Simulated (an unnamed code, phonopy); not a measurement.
## B2O (hypothetical): pressure against volume, fitted and tested on a withheld row

System: B2O (hypothetical), 2 B and 1 O in the cell, space group Fm-3m. From the study “Grüneisen parameters and expansion of B2O (hypothetical, Fm-3m)”.

Method: DFT PBEsol, scalar-relativistic, plane waves, PAW (unnamed code). Settings shared by all rows: cutoff 420 eV. Imaginary modes appear at V/V0 = 0.97, 0.985, 1, 1.015, 1.03 and 1.05, so too few stable volumes remain for a free-energy fit. In a metal soft modes also hang on the k-mesh and the smearing, which were not converged here.

Computed values, one withheld:

```csv
volume (Å³/atom),pressure (GPa)
9.1071,?
9.248,1.105
9.3888,0.005
9.5296,-1.057
9.6705,-2.075
9.8582,-3.358
```

What pressure should the row at volume = 9.1071 Å³/atom hold? Fit a suitable law to the other rows.

**Law.** The bulk modulus is B = −dP/d ln V, and it changes with volume, so the pressure is fitted as a parabola in u = ln(V/9.5296). In symbols, P = c0 + c1 u + c2 u², with pressure in GPa.

**Fit.** Least squares on 5 rows gives c0 = -1.05697, c1 = -70.1483 and c2 = 66.0571.

```csv
volume (Å³/atom),u,computed,fit,computed − fit
9.248,-0.029995,1.105,1.1066,-0.0016
9.3888,-0.014885,0.005,0.0018,0.0032
9.5296,0,-1.057,-1.0570,0.0000
9.6705,0.014677,-2.075,-2.0723,-0.0027
9.8582,0.033901,-3.358,-3.3591,0.0011
```

At V = 9.5296, where u = 0, the slope gives B = −dP/d ln V = 70.1 GPa. The fit crosses zero pressure at u = -0.0149, V = 9.389 Å³/atom.

**Prediction.** At volume = 9.1071 Å³/atom, u = -0.045348, so the law predicts 2.2600 GPa. The computed value is 2.245 GPa, 0.0150 below the prediction (0.7 % of it). The row lies beyond the fitted rows, so this is an extrapolation. The miss is 7.3 times the rms residual of the fit, 0.0020.

Wall times in the study that this comes from, which may hold more runs than are used here (unnamed code, PBEsol, B2O, 3 atoms, cutoff 420 eV), all on 4 threads of Arm Neoverse V2, shared host:

| run | k-mesh | q-mesh | runs | wall time |
| --- | --- | --- | --- | --- |
| SCF | 8×8×8 | – | 1 | 0.26 s |
| cell relaxation | 8×8×8 | – | 1 | 2.3 s |
| cell relaxation | 16×16×16 | – | 2 | 2.2 to 2.5 s each |
| DFPT phonons | 16×16×16 | 4×4×4 | 6 | 3 to 3.2 min each |
| SCF | 16×16×16 | – | 5 | 0.62 to 0.83 s each |

[Logs are printed without paths, hosts, clocks, repeated set-up lines and the standing remarks that a program may print on its own settings, such as how far it seeks lower states.]

[Hosts, paths, dates, database ids (printed as entryN), source tags and the programs' standing remarks are cut or masked in the printed files.]

[A step with changed settings may run another functional than the one named; its input shows which.]
